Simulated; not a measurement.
# Br on Mo(110): change of the work function, part 3 of 4

How does Br on the hollow site change the work function of Mo(110) as the layer fills?

Plane-wave DFT, PBE, built-in PAW.

So far, work function, upper face (eV): step 2 (the clean slab) 4.60; step 3 (37 atoms, coverage 0.111 ML, cell 3x3) 4.41.

### 4. Adsorbate added, k-mesh 6×6×1, coverage 0.25 ML

System of this step: Br/Mo(110). The cell holds 17 atoms: 16 Mo and 1 Br. Cell: a = 5.456 Å, b = 5.456 Å, c = 27.004 Å, α = 90.0°, β = 90.0°, γ = 70.5°. Vacuum lies along c.

Another coverage, to see how the dipoles act on each other as their distance changes.

The input, input.yaml:

```yaml
crystal:
  lattice:
    - [4.4547727214, -3.15, 0.0]
    - [4.4547727214, 3.15, 0.0]
    - [0.0, 0.0, 27.0044874923]
  atoms:
    - { symbol: Mo, position: [0.0, 0.0, 0.3332779414] }
    - { symbol: Mo, position: [0.25, 0.25, 0.4157600237] }
    - { symbol: Mo, position: [0.0, 0.0, 0.4990654282] }
    - { symbol: Mo, position: [0.25, 0.25, 0.5785393209] }
    - { symbol: Mo, position: [0.0, 0.5, 0.3332779414] }
    - { symbol: Mo, position: [0.25, 0.75, 0.4157600237] }
    - { symbol: Mo, position: [0.0, 0.5, 0.4990654282] }
    - { symbol: Mo, position: [0.25, 0.75, 0.5785393209] }
    - { symbol: Mo, position: [0.5, 0.0, 0.3332779414] }
    - { symbol: Mo, position: [0.75, 0.25, 0.4157600237] }
    - { symbol: Mo, position: [0.5, 0.0, 0.4990654282] }
    - { symbol: Mo, position: [0.75, 0.25, 0.5785393209] }
    - { symbol: Mo, position: [0.5, 0.5, 0.3332779414] }
    - { symbol: Mo, position: [0.75, 0.75, 0.4157600237] }
    - { symbol: Mo, position: [0.5, 0.5, 0.4990654282] }
    - { symbol: Mo, position: [0.75, 0.75, 0.5785393209] }
    - { symbol: Br, position: [0.42, 0.42, 0.6667220586] }
kpoints:
  mp_grid: { grid: [6, 6, 1] }
hamiltonian:
  xc: pbe
scf:
  occupations: { method: fermi_dirac, width: 0.1 }
  convergence: { dr2_threshold: 1.0e-08 }
efield:
  axis: 3
  dipole_correction: true
  ramp_position: 0.97
  ramp_width: 0.06
relax:
  f_tol: 0.02
  max_steps: 60
  constraints: [{ sites: [0, 1, 4, 5, 8, 9, 12, 13] }]
output:
  dos: { projected: true, e_range: [-8, 4] }
  write_potential: true
  write_density: true
  volumetric_format: npy
  elf: true
```

The run is started by

```
$ dft run input.yaml --threads 4 --pin off --max-ram 16384MiB --backend cpu --events-out ev --progress --plain --runs-dir out
```

Numbers of over 12 decimals in the logs are rounded to 6 here.

The program printed:

```text
[...]
Crystal: 17 atoms, lattice volume = 757.883 Å³
Basis set: ecut = 420 eV, 14807 PW (Γ), exchange–correlation on 80×80×384 points (8 copies of the dense FFT grid, shifted against one another)
Bands: 139, of which v1, the nominal top of the filled ones, is band 116 counted from 1 (115 counted from 0)
Symmetry: 2 space group operations
[...]
k-points: 13 of 36 (time reversal used)
[...]
SCF iter   1: F=—  HF=-82072.124729 eV  |F-HF|=—  |Δ(HF+E_count)|=         —  Δρ=4.36e-3  dr2=1.42e0  ethr=1.77e-3  p=0.046 e·Å  D=1.10e-2 V/Å  ΔV_dip=-0.30 eV  dr2_dipole=2.79e-1  V_vac-E_F(+/−)=4.50/4.80 eV  ⟨swp⟩=9.5  Hψ=9399  notcnv=0
[...]
SCF iter  10: F=-82072.091952 eV  HF=-82072.091952 eV  |F-HF|=1.20e-8  |Δ(HF+E_count)|=   4.08e-8  Δρ=4.13e-7  dr2=2.26e-9  ethr=4.33e-12  p=-0.011 e·Å  D=-2.68e-3 V/Å  ΔV_dip=0.07 eV  dr2_dipole=3.47e-10  V_vac-E_F(+/−)=4.72/4.65 eV  ⟨swp⟩=11.5  Hψ=13631  notcnv=0
SCF 1 converged in 10 iterations: F = -82072.091952 eV  dr2 = 2.26e-9
[...]
relax step   1: F+E_penalty+E_count = -82072.09195205 eV  Δ(F+E_penalty+E_count) = +0.000e0 eV  max|allowed force component| = 1.135e0 eV/Å  Δτ_max = 0.0000 Å  (10 SCF iters, accepted)
[...]
SCF iter  10: F=-82072.257452 eV  HF=-82072.257452 eV  |F-HF|=8.45e-9  |Δ(HF+E_count)|=   2.67e-8  Δρ=4.48e-7  dr2=2.46e-9  ethr=4.33e-12  p=0.045 e·Å  D=1.06e-2 V/Å  ΔV_dip=-0.29 eV  dr2_dipole=2.00e-10  V_vac-E_F(+/−)=4.36/4.65 eV  ⟨swp⟩=11.5  Hψ=13880  notcnv=0
SCF 2 converged in 10 iterations: F = -82072.257452 eV  dr2 = 2.46e-9
relax step   2: F+E_penalty+E_count = -82072.25745163 eV  Δ(F+E_penalty+E_count) = -1.655e-1 eV  max|allowed force component| = 4.301e-1 eV/Å  Δτ_max = 0.1750 Å  (10 SCF iters, accepted)
SCF iter   1: F=—  HF=-82072.318128 eV  |F-HF|=—  |Δ(HF+E_count)|=         —  Δρ=3.55e-3  dr2=1.64e-1  ethr=3.84e-4  p=0.045 e·Å  D=1.06e-2 V/Å  ΔV_dip=-0.29 eV  dr2_dipole=4.88e-2  V_vac-E_F(+/−)=4.36/4.64 eV  ⟨swp⟩=5.7  Hψ=4426  notcnv=0
[...]
SCF iter   9: F=-82072.302292 eV  HF=-82072.302292 eV  |F-HF|=9.18e-9  |Δ(HF+E_count)|=   4.10e-8  Δρ=5.37e-7  dr2=4.64e-9  ethr=4.33e-12  p=0.066 e·Å  D=1.57e-2 V/Å  ΔV_dip=-0.43 eV  dr2_dipole=4.22e-11  V_vac-E_F(+/−)=4.23/4.65 eV  ⟨swp⟩=9.3  Hψ=15233  notcnv=0
SCF 3 converged in 9 iterations: F = -82072.302292 eV  dr2 = 4.64e-9
relax step   3: F+E_penalty+E_count = -82072.30229229 eV  Δ(F+E_penalty+E_count) = -4.484e-2 eV  max|allowed force component| = 2.467e-1 eV/Å  Δτ_max = 0.0950 Å  (9 SCF iters, accepted)
[...]
relax step   4: F+E_penalty+E_count = -82072.30731769 eV  Δ(F+E_penalty+E_count) = -5.025e-3 eV  max|allowed force component| = 1.743e-1 eV/Å  Δτ_max = 0.0303 Å  (8 SCF iters, accepted)
[...]
relax step   5: F+E_penalty+E_count = -82072.31094758 eV  Δ(F+E_penalty+E_count) = -3.630e-3 eV  max|allowed force component| = 5.717e-2 eV/Å  Δτ_max = 0.0321 Å  (8 SCF iters, accepted)
SCF iter   1: F=—  HF=-82072.310822 eV  |F-HF|=—  |Δ(HF+E_count)|=         —  Δρ=4.22e-4  dr2=2.99e-3  ethr=7.78e-6  p=0.059 e·Å  D=1.41e-2 V/Å  ΔV_dip=-0.38 eV  dr2_dipole=4.89e-5  V_vac-E_F(+/−)=4.27/4.65 eV  ⟨swp⟩=3.0  Hψ=3091  notcnv=0
[...]
SCF iter   7: F=-82072.311452 eV  HF=-82072.311452 eV  |F-HF|=8.22e-9  |Δ(HF+E_count)|=   7.28e-8  Δρ=7.03e-7  dr2=7.22e-9  ethr=4.33e-12  p=0.060 e·Å  D=1.42e-2 V/Å  ΔV_dip=-0.38 eV  dr2_dipole=5.52e-10  V_vac-E_F(+/−)=4.27/4.65 eV  ⟨swp⟩=11.8  Hψ=13916  notcnv=0
SCF 6 converged in 7 iterations: F = -82072.311452 eV  dr2 = 7.22e-9
relax step   6: F+E_penalty+E_count = -82072.31145172 eV  Δ(F+E_penalty+E_count) = -5.041e-4 eV  max|allowed force component| = 1.549e-2 eV/Å  Δτ_max = 0.0112 Å  (7 SCF iters, accepted)
[...]
WARN: The output density's exchange-correlation potential varies sharply where the density is thin. Do not read a vacuum level from v_tot or v_xc, or from such a field of the output density. On a cell that repeats whose density bears no net charge and no dipole along the vacuum's axis use v_es (v_loc + v_h of the components); under efield.dipole_correction with no amplitude use v_es + v_field, which holds any externa [...]
SCF converged after 7 iterations
Free energy (F): -82072.311452 eV
[...]
Internal energy: -82071.856902 eV  (E = F + TS)
E sigma→0 (E₀):  -82072.084177 eV
Entropy (-TS):   -0.454550 eV (-26.738 meV/atom)
Fermi energy:    4.422315 eV
Dipole field:    D = 0.014210 V/Å  (p = 0.059516 e·Å, saw-weighted, corrected)
Work function:   Φ+ = 4.2692 eV   Φ− = 4.6529 eV
[...]
--- Forces (eV/Å), atoms counted from 1 ---
  atom   1  Mo     0.00248986    -0.00000000     0.48544222
  atom   2  Mo     0.07986758     0.00000000    -0.59987272
  atom   3  Mo    -0.00187538     0.00000000     0.00589174
  atom   4  Mo    -0.00138240    -0.00000000     0.01549171
  atom   5  Mo     0.01329005    -0.03433064     0.55156480
  atom   6  Mo    -0.01683421     0.03478190    -0.39829747
  atom   7  Mo     0.00425227     0.00442136    -0.00612955
  atom   8  Mo    -0.00038850     0.00359251    -0.00130599
  atom   9  Mo     0.01329005     0.03433064     0.55156480
  atom  10  Mo    -0.01683421    -0.03478190    -0.39829747
  atom  11  Mo     0.00425227    -0.00442136    -0.00612955
  atom  12  Mo    -0.00038850    -0.00359251    -0.00130599
  atom  13  Mo    -0.03620370    -0.00000000     0.42223669
  atom  14  Mo    -0.03986320     0.00000000    -0.61969207
  atom  15  Mo     0.00017795     0.00000000    -0.00636041
  atom  16  Mo    -0.00475905    -0.00000000     0.00889708
  atom  17  Br     0.00091189    -0.00000000    -0.00370661
  max |Σ_I F_I| component: 8.79e-6 eV/Å
--- Band table (eV; the first three rows and the last of 13) ---
  k-point 0: bands = [... 112 lower, 5.0207, 5.1507, 5.3180, 5.3455, 5.4656, 5.5524, 5.5654, 5.5912, ... 19 higher]
  k-point 1: bands = [... 112 lower, 4.8201, 4.8918, 5.0502, 5.0877, 5.1441, 5.3465, 5.4215, 5.4559, ... 19 higher]
  k-point 2: bands = [... 112 lower, 4.0257, 4.1435, 4.2806, 4.4940, 4.7305, 4.8981, 4.9933, 5.1686, ... 19 higher]
  k-point 12: bands = [... 112 lower, 3.6997, 3.7081, 3.7219, 3.7457, 3.8276, 3.8867, 4.0548, 4.2158, ... 19 higher]
--- Relaxed structure (6 steps of the walk, 6 accepted, 0 SCFs on fresh bases) ---
  F+E_penalty+E_count = -82072.31145172 eV   max|allowed force component| = 1.549e-2 eV/Å
  atoms:
    - { symbol: Mo, position: [0.0, 0.0, 0.333278] }
    - { symbol: Mo, position: [0.25, 0.25, 0.415760] }
    - { symbol: Mo, position: [0.00224739, 0.00224739, 0.497612] }
    - { symbol: Mo, position: [0.238990, 0.238990, 0.580587] }
    - { symbol: Mo, position: [2.7755575615628914e-17, 0.5, 0.333278] }
    - { symbol: Mo, position: [0.250000, 0.75, 0.415760] }
    - { symbol: Mo, position: [0.00103518, 0.499531, 0.499655] }
    - { symbol: Mo, position: [0.256097, 0.750691, 0.579650] }
    - { symbol: Mo, position: [0.5, 2.7755575615628914e-17, 0.333278] }
    - { symbol: Mo, position: [0.75, 0.250000, 0.415760] }
    - { symbol: Mo, position: [0.499531, 0.00103518, 0.499655] }
    - { symbol: Mo, position: [0.750691, 0.256097, 0.579650] }
    - { symbol: Mo, position: [0.5, 0.5, 0.333278] }
    - { symbol: Mo, position: [0.75, 0.75, 0.415760] }
    - { symbol: Mo, position: [0.499423, 0.499423, 0.498924] }
    - { symbol: Mo, position: [0.756900, 0.756900, 0.577136] }
    - { symbol: Br, position: [0.421444, 0.421444, 0.658082] }
```

It took 4.8 min on 4 threads of Arm Neoverse V1, shared host; peak memory 2.9 GiB; 18 min of CPU time.

The steps of the relaxation:

```
step  energy less that of the first step (eV)  largest force component (eV/Å)
   1                                   0.0000                          1.1346
   2                                  -0.1655                          0.4301
   3                                  -0.2103                          0.2467
   4                                  -0.2154                          0.1743
   5                                  -0.2190                          0.0572
   6                                  -0.2195                          0.0155
```

The run keeps the 2 symmetry operations that it works with, so distortions that break them were not tested.

The atoms that moved most (Å):

```
atom      dx      dy      dz  length
Br17   0.013   0.000  -0.233   0.234
 Mo4  -0.098   0.000   0.055   0.113
Mo16   0.061   0.000  -0.038   0.072
Mo12   0.030   0.017   0.030   0.046
 Mo8   0.030  -0.017   0.030   0.046
 Mo3   0.020   0.000  -0.039   0.044
Mo11   0.003   0.005   0.016   0.017
 Mo7   0.003  -0.005   0.016   0.017
```

Final coordinates:

```
Mo Br
1.0
     4.45477   -3.15000    0.00000
     4.45477    3.15000    0.00000
     0.00000    0.00000   27.00449
Mo Br
16 1
Cartesian
  0.0000 0.0000 9.0000
  2.2274 0.0000 11.2274
  0.0200 0.0000 13.4378
  2.1293 0.0000 15.6785
  2.2274 1.5750 9.0000
  4.4548 1.5750 11.2274
  2.2299 1.5703 13.4929
  4.4850 1.5580 15.6532
  2.2274 -1.5750 9.0000
  4.4548 -1.5750 11.2274
  2.2299 -1.5703 13.4929
  4.4850 -1.5580 15.6532
  4.4548 0.0000 9.0000
  6.6822 0.0000 11.2274
  4.4496 0.0000 13.4732
  6.7436 0.0000 15.5853
  3.7549 0.0000 17.7712
```

This step gave:

```yaml
energy_at_zero_smearing: -82072.0842 eV
work_function_upper_face: 4.269 eV
work_function_lower_face: 4.653 eV
dipole_along_the_normal: 0.05952 e·Å
step_between_the_vacuum_levels: -0.3837 eV
```

The density of states has structure finer than the step of the table below, so its rows give means over 0.25 eV, whole bins alone (the curve runs from -8 to 1.38 eV). Peaks (eV: height): -3.700: 27.0, -3.190: 34.2, -2.920: 29.7, -2.740: 32.8, -2.530: 27.2, -2.020: 26.9, 1.110: 26.5.

The density of states by energy, zero at the Fermi level; means over each step:

```
energy (eV)  density of states (states/eV a cell)
      -7.00                                     0
      -6.75                                 0.381
      -6.50                                 0.981
      -6.25                                  1.07
      -6.00                                  1.88
      -5.75                                  4.47
      -5.50                                  3.98
      -5.25                                  5.21
      -5.00                                  14.5
      -4.75                                  17.5
      -4.50                                  17.9
      -4.25                                  18.0
      -4.00                                  17.6
      -3.75                                  24.4
      -3.50                                  19.6
      -3.25                                  22.3
      -3.00                                  23.5
      -2.75                                  24.2
      -2.50                                  18.9
      -2.25                                  22.0
      -2.00                                  20.7
      -1.75                                  23.0
      -1.50                                  22.4
      -1.25                                  18.1
      -1.00                                  14.9
      -0.75                                  13.2
      -0.50                                  13.4
      -0.25                                  12.6
       0.00                                  13.9
       0.25                                  16.4
       0.50                                  19.6
       0.75                                  21.2
       1.00                                  23.9
       1.25                                  23.3
```

Projected DOS per atom over height of the atomic layer and energy from the Fermi level. Layers: Mo4 Mo4 Mo4 Mo4 Br from below.

Values in states/eV, 22 rows by 5 columns, each cell a mean:
```
1.38 1.58 1.46 1.38 0.22
1.40 1.21 1.17 1.26 0.16
1.38 0.88 0.77 1.12 0.13
1.08 0.54 0.50 1.02 0.16
1.21 0.48 0.46 0.97 0.16
1.26 0.57 0.56 1.16 0.18
1.76 0.92 0.89 1.41 0.18
1.53 1.17 1.19 1.44 0.20
1.39 1.17 1.18 1.35 0.30
1.45 1.45 1.37 1.24 0.25
1.07 1.74 1.83 1.11 0.45
1.16 1.24 1.29 1.23 0.76
1.11 1.41 1.29 0.97 0.56
0.63 1.58 1.47 0.59 1.12
0.35 1.05 1.16 0.70 3.47
0.10 0.31 0.40 0.41 2.07
0.05 0.14 0.13 0.28 2.10
0.02 0.09 0.10 0.09 0.38
0.02 0.07 0.09 0.04 0.07
0.00 0.00 0.00 0.00 0.00
0.00 0.00 0.00 0.00 0.00
0.00 0.00 0.00 0.00 0.00
```
Columns: height of the atomic layer (Å) from 9 to 17.8; rows upwards: energy from the Fermi level (eV) from -7.96 to 1.34.

Valence density in the ca plane at fractional y = 0.000, with atoms of Mo within 0.2 Å of it. It is the smooth field of the valence electrons, not physical close to the nuclei.

Ten steps, logarithmic in the rise over the least value, from '0' (0.0 e/Å³) to '9' (6.5 e/Å³), each cell a mean:
```
99974333334699974333322100000000000000000000
78754333333578754333332100000000000000000000
55543334333345543334332100000000000000000000
44433334333334433334432100000000000000000000
55543333333345543334332100000000000000000000
78754333333478864333322100000000000000000000
99974333334699985333322100000000000000000000
99974333334699985333322100000000000000000000
89864333333589974333332100000000000000000000
67643333333457654334432100000000000000000000
44433334333344433344432100000000000000000000
44433334333344433344432100000000000000000000
67643333333467653334332100000000000000000000
89864333334689974333332100000000000000000000
99974333334799985333322100000000000000000000
```
Columns run along c (16.0 Å, from fractional 0.32 to 0.92 of the cell), rows up along a (5.5 Å). Atoms in or near the plane, at fractional coordinates: Mo at (0.33, 0.00), Mo at (0.50, 0.00), Mo at (0.33, 0.50), Mo at (0.50, 0.50).

ELF in the ca plane at fractional y = 0.000, with atoms of Mo within 0.2 Å of it. It is the smooth field of the valence electrons, not physical close to the nuclei.

Ten even steps from '0' (0.00) to '9' (0.72), each cell a mean:
```
98973554553698973454556532000000000000000000
89843543454379843544455531000000000000000000
45435543455334334544455421000000000000000000
44345544456543345544555320000000000000000000
45435543455334434544454310000000000000000000
89843543454379853443444210000000000000000000
97973554553598984454454210000000000000000000
95874554553695794454554310000000000000000000
99953543453489973444455310000000000000000000
67534543454347633544455420000000000000000000
44345544456544345644455421000000000000000000
44345544456434346644455531000000000000000000
67534543454357634554455532000000000000000000
99963543453599963554456542000000000000000000
95874554553795884455566542000000000000000000
```
Columns run along c (16.0 Å, from fractional 0.32 to 0.92 of the cell), rows up along a (5.5 Å). Atoms in or near the plane, at fractional coordinates: Mo at (0.33, 0.00), Mo at (0.50, 0.00), Mo at (0.33, 0.50), Mo at (0.50, 0.50).

Electrostatic potential energy in the ca plane at fractional y = 0.000, with atoms of Mo within 0.2 Å of it. With pseudopotentials it is smooth inside the atoms' cores, unlike the true potential.

Ten even steps from '0' (-68 eV) to '9' (9 eV), each cell a mean:
```
00048999998510047999999999999999999999999999
42478999999743468999999999999999999999999999
77789998999987789999999999999999999999999999
88999998999998899998999999999999999999999999
77789998999987789998999999999999999999999999
42478999999752368999999999999999999999999999
00048999998610037999999999999999999999999999
00038999998500027999999999999999999999999999
20258999999730148999999999999999999999999999
65689999999875578998999999999999999999999999
88899998999988899998899999999999999999999999
88899998999988899998899999999999999999999999
65689999999865579999999999999999999999999999
20258999998620158999999999999999999999999999
00038999998500037999999999999999999999999999
```
Columns run along c (16.0 Å, from fractional 0.32 to 0.92 of the cell; values clipped at the 3rd and 97th percentile), rows up along a (5.5 Å). Atoms in or near the plane, at fractional coordinates: Mo at (0.33, 0.00), Mo at (0.50, 0.00), Mo at (0.33, 0.50), Mo at (0.50, 0.50).

The relaxation took 6 steps and lowered the energy by 0.22 eV; the largest force on the free atoms ends at 0.015 eV/Å.

By hand: a sheet of dipoles makes a step −p/(ε₀A) in the electron's potential. With e/ε₀ = 180.95 V·Å, p = 0.05952 e·Å and A = 28.07 Å², that is −180.95 × (0.05952) / 28.07 = -0.384 eV, and the two vacuum levels of the run differ by -0.384 eV.

The covered face has 4.27 eV, -0.33 eV against the clean one; the bare back face has moved by -0.04 eV, a measure of how thin the slab is.

[end of part 3 of 4]

[Logs are printed without paths, hosts, clocks, repeated set-up lines and the standing remarks that a program may print on its own settings, such as how far it seeks lower states.]

[Hosts, paths, dates, database ids (printed as entryN), source tags and the programs' standing remarks are cut or masked in the printed files.]

[Maps of the electrostatic potential energy from the program leave out the sawtooth potential of an applied field or a dipole correction, so their vacuum need not be flat; planar profiles and work functions include it.]
